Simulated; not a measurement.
# Quasiparticle gap of AsP (puckered monolayer), part 2 of 2

Aim: the quasiparticle gap of AsP (puckered monolayer), starting from PBEsol.

PBEsol, then G0W0 on it, plane waves, PAW. Known limits of the many-body steps: not at the basis limit; coarse mesh for a sheet; no spin-orbit coupling.

So far. Step 2 (Bands along the symmetry lines): The gap is indirect, with the least direct gap 0.27 eV higher. Step 3 (One-shot GW): The gap on the mesh goes from 0.67 eV to 1.28 eV, a correction of +0.61 eV. Between the two edge states, bare exchange in place of the xc potential would open the gap by 4.94 eV, and correlation takes back 4.33 eV. The start differs from the 0.40 eV found before because this mesh misses an edge.

## 3. One-shot GW (continued)

Level of this step: G0W0 on PBEsol, plane waves, PAW; PAW set soft_1.

Limits: finite bands, cutoff and mesh; coarse mesh for a sheet; no spin-orbit coupling. v1 is the top filled band, c1 the lowest empty one. Levels before and after the correction, in eV, zero at the valence-band top of each column:

```csv
,conduction bottom,valence top
Kohn-Sham,0.67,0.00
G0W0,1.28,0.00
```

```csv
,level,occupation,energy (eV)
Kohn-Sham,Γ v2,2,-1.453
Kohn-Sham,Γ v1,2,0.000
Kohn-Sham,Γ c1,0,0.669
Kohn-Sham,Γ c2,0,1.696
G0W0,Γ v2,2,-1.446
G0W0,Γ v1,2,0.000
G0W0,Γ c1,0,1.280
G0W0,Γ c2,0,2.403
```

The parts of the quasiparticle energy at the two band edges (eV; QP = start + Σx + Σc − Vxc):

```csv
run,edge,start,Σx,Σc,Vxc,Z,QP
G0W0,valence top,-4.68,-15.73,1.07,-14.29,0.66,-5.04
G0W0,conduction bottom,-4.01,-7.57,-3.26,-11.08,0.68,-3.77
```

## 4. What spin-orbit coupling does to the gap

Spin-orbit coupling can split or shift the edges; a non-collinear run measures by how much.

This step: DFT, PBEsol with spin-orbit coupling, plane waves, PAW; PAW set soft_1.

input.yaml

```yaml
crystal:
  lattice:
    - [4.3684249849, 0.0, 0.0]
    - [0.0, 3.5070573248, 0.0]
    - [0.0, 0.0, 28.0]
  atoms:
    - { symbol: P, position: [0.0561186001, 0.0, 0.5382768935] }
    - { symbol: As, position: [0.4195760041, 0.5, 0.5427027093] }
    - { symbol: As, position: [0.5804239959, 0.5, 0.4572972907] }
    - { symbol: P, position: [0.9438813999, 0.0, 0.4617231065] }
  periodic: [true, true, false]
kpoints:
  mp_grid: { grid: [6, 8, 1] }
  band_path:
    path: [[0, 0, 0], [0.5, 0, 0], [0.5, 0.5, 0], [0, 0.5, 0], [0, 0, 0]]
    npoints: 10
hamiltonian:
  xc: pbesol
  pseudopotentials: { kind: paw_fr, paw: { folder: soft_1 }, xc_functional: pbe }
scf:
  occupations: { method: fermi_dirac, width: 0.02 }
  n_extra_bands: 10
magnetization:
  noncollinear: true
  spin_orbit: true
output:
  eigenvalues: true
```

Run with:

```bash
$ dft run input.yaml --threads 4 --pin off --max-ram 17510MiB --backend cpu --events-out ev --progress --plain --runs-dir out
```

Numbers of over 12 decimals in the logs are rounded to 6 here.

Output:

```text
[...]
non-collinear run that drives no moment, with spin-orbit: no starting moment large enough to seed its density (crystal.atoms[].spin), no starting occupations that ask for one, no magnetisation constraint and no magnetic field, so the semilocal B_xc is pinned to zero
Crystal: 4 atoms, lattice volume = 428.969 Å³
Basis set: ecut = 420 eV, 8397 PW (Γ)
Bands: 50, of which v1, the nominal top of the filled ones, is band 40 counted from 1 (39 counted from 0)
Symmetry: 4 space group operations + 4 with time reversal
[...]
k-points: 20 of 48
Projection manifold: j_resolved (fully-relativistic pseudo-atomic orbitals)
[...]
SCF iter   1: F=—  HF=-11106.154735 eV  |F-HF|=—  |Δ(HF+E_count)|=         —  Δρ=1.48e-2  dr2=8.38e-1  dr2_m=0.00e0 (ungated)  ethr=2.07e-3  |M|=0.00e0 ∫|m|=0.00e0 μB  |m|>n=0.0e0 m-floor=0.0e0 τ_xc=0.0e0  β_m=0.30  ⟨swp⟩=1.4  Hψ=4162  notcnv=0
[...]
spin=Noncollinear: Resta preconditioning applied to the charge; magnetization (m_x, m_y, m_z) channels mix plain (no charge-response kernel on spin).
SCF iter   2: F=—  HF=-11106.012942 eV  |F-HF|=—  |Δ(HF+E_count)|=   1.42e-1  Δρ=1.02e-2  dr2=3.38e-1  dr2_m=0.00e0 (ungated)  ethr=2.07e-3  |M|=0.00e0 ∫|m|=0.00e0 μB  |m|>n=0.0e0 m-floor=0.0e0 τ_xc=0.0e0  β_m=0.55  ⟨swp⟩=2.4  Hψ=780  notcnv=0  defer=4
[...]
SCF iter   8: F=-11105.930699 eV  HF=-11105.930699 eV  |F-HF|=1.22e-8  |Δ(HF+E_count)|=   6.09e-7  Δρ=1.47e-6  dr2=1.15e-8  dr2_m=0.00e0 (ungated)  ethr=2.50e-10  |M|=0.00e0 ∫|m|=0.00e0 μB  |m|>n=0.0e0 m-floor=0.0e0 τ_xc=0.0e0  ⟨swp⟩=13.0  Hψ=2214  notcnv=0
SCF 1 converged in 8 iterations: F = -11105.930699 eV  dr2 = 1.15e-8
[...]
SCF converged after 8 iterations
Magnetization: |M| = 0.0000 μB,  M = (+0.0000, +0.0000, +0.0000) μB
Absolute magnetization: 0.0000 μB (∫|m|)
  site 0: m = (+0.0000, +0.0000, +0.0000) μB, |m| = 0.0000 μB  (R = 0.91 Å)
  site 1: m = (+0.0000, +0.0000, +0.0000) μB, |m| = 0.0000 μB  (R = 0.98 Å)
  site 2: m = (+0.0000, +0.0000, +0.0000) μB, |m| = 0.0000 μB  (R = 0.98 Å)
  site 3: m = (+0.0000, +0.0000, +0.0000) μB, |m| = 0.0000 μB  (R = 0.91 Å)
Free energy (F): -11105.930699 eV
[...]
Internal energy: -11105.930699 eV  (E = F + TS)
E sigma→0 (E₀):  -11105.930699 eV
Entropy (-TS):   -0.000000 eV (-0.000 meV/atom)
Fermi energy:    -4.239239 eV
[...]
--- Band table (eV; the first three rows and the last of 20) ---
  k-point 0: bands = [... 36 lower, -6.1468, -6.1468, -4.6882, -4.6882, -4.0256, -4.0256, -3.0035, -3.0035, ... 6 higher]
  k-point 1: bands = [... 36 lower, -6.4394, -6.4394, -4.8388, -4.8388, -3.8609, -3.8609, -2.2023, -2.2023, ... 6 higher]
  k-point 2: bands = [... 36 lower, -6.2784, -6.2784, -5.3065, -5.3065, -3.4115, -3.4115, -3.3245, -3.3245, ... 6 higher]
  k-point 19: bands = [... 36 lower, -6.3480, -6.3480, -6.1210, -6.1210, -2.3501, -2.3501, -1.9013, -1.9013, ... 6 higher]
  ° read free of the cell's end (the report's vacuum.weakly_bound_levels)
```

The job ended after 69 s (4 threads of Arm Neoverse V1, shared host; peak memory 1.7 GiB).

Numbers from this step:

| Property | Result |
| --- | --- |
| filled bands | 40 |
| gap | 0.3970 eV |
| valence top at | k = (0.350, 0.000, 0.000) |
| conduction bottom at | Γ |
| least direct gap | 0.6625 eV |
| cell height | 28 Å |
| thickness between outer atoms | 2.391 Å |
| ionisation potential (top face) | 4.423 eV |
| electron affinity (top face) | 4.026 eV |

The gap is that of PBEsol.

With spin-orbit coupling the PBEsol gap goes from 0.399 eV to 0.397 eV, a change no larger than that of the mesh.

## 5. What came out

```json
{
  "PBEsol gap": "0.40 eV, indirect",
  "G0W0 gap on the mesh": "1.28 eV, from k = Γ to k = Γ",
  "with the spin-orbit change": "1.28 eV",
  "GW settings": "4×4×1 mesh, 831 empty bands, screening to 90 eV, PAW set soft_1 files",
  "known limits": "not at the basis limit; coarse mesh for a sheet"
}
```

The starting gap on the GW mesh lies 0.27 eV above that of the first step, which used other files or more points, so the gap over the zone is lower by roughly that much. The correction moves the gap on the mesh from 0.67 eV to 1.28 eV (+0.61 eV): the valence edge shifts by −0.37 eV and the conduction edge by +0.24 eV on the run's own scale; in a sheet such absolute shifts are far from their band limit. Z is 0.66 and 0.68 at the edges. The GW step took 9.6 min, about 102 times the 5.7 s of the PBEsol step. The run is at finite bands, cutoff and mesh; with a second rung (406 bands and 54 eV gave 1.17 eV, 851 bands and 90 eV 1.28 eV), a line in one over the bands estimates the limit at 1.38 eV on this mesh. The mesh in the plane is coarse for a sheet; gap and any exciton binding can still move on denser ones.

[Paths, hosts, dates, memory and timing lines, banners, echoed tables and standing remarks are left out of the program output.]

[Logs are printed without paths, hosts, clocks, repeated set-up lines and the standing remarks that a program may print on its own settings, such as how far it seeks lower states.]

[Runs of the session that timed out or met a known fault of the program may be left out.]

[Cells called generated may have been cut or substituted from an entry of the Crystallography Open Database or the Materials Project.]

[Hosts, paths, dates, database ids (printed as entryN), source tags and the programs' standing remarks are cut or masked in the printed files.]
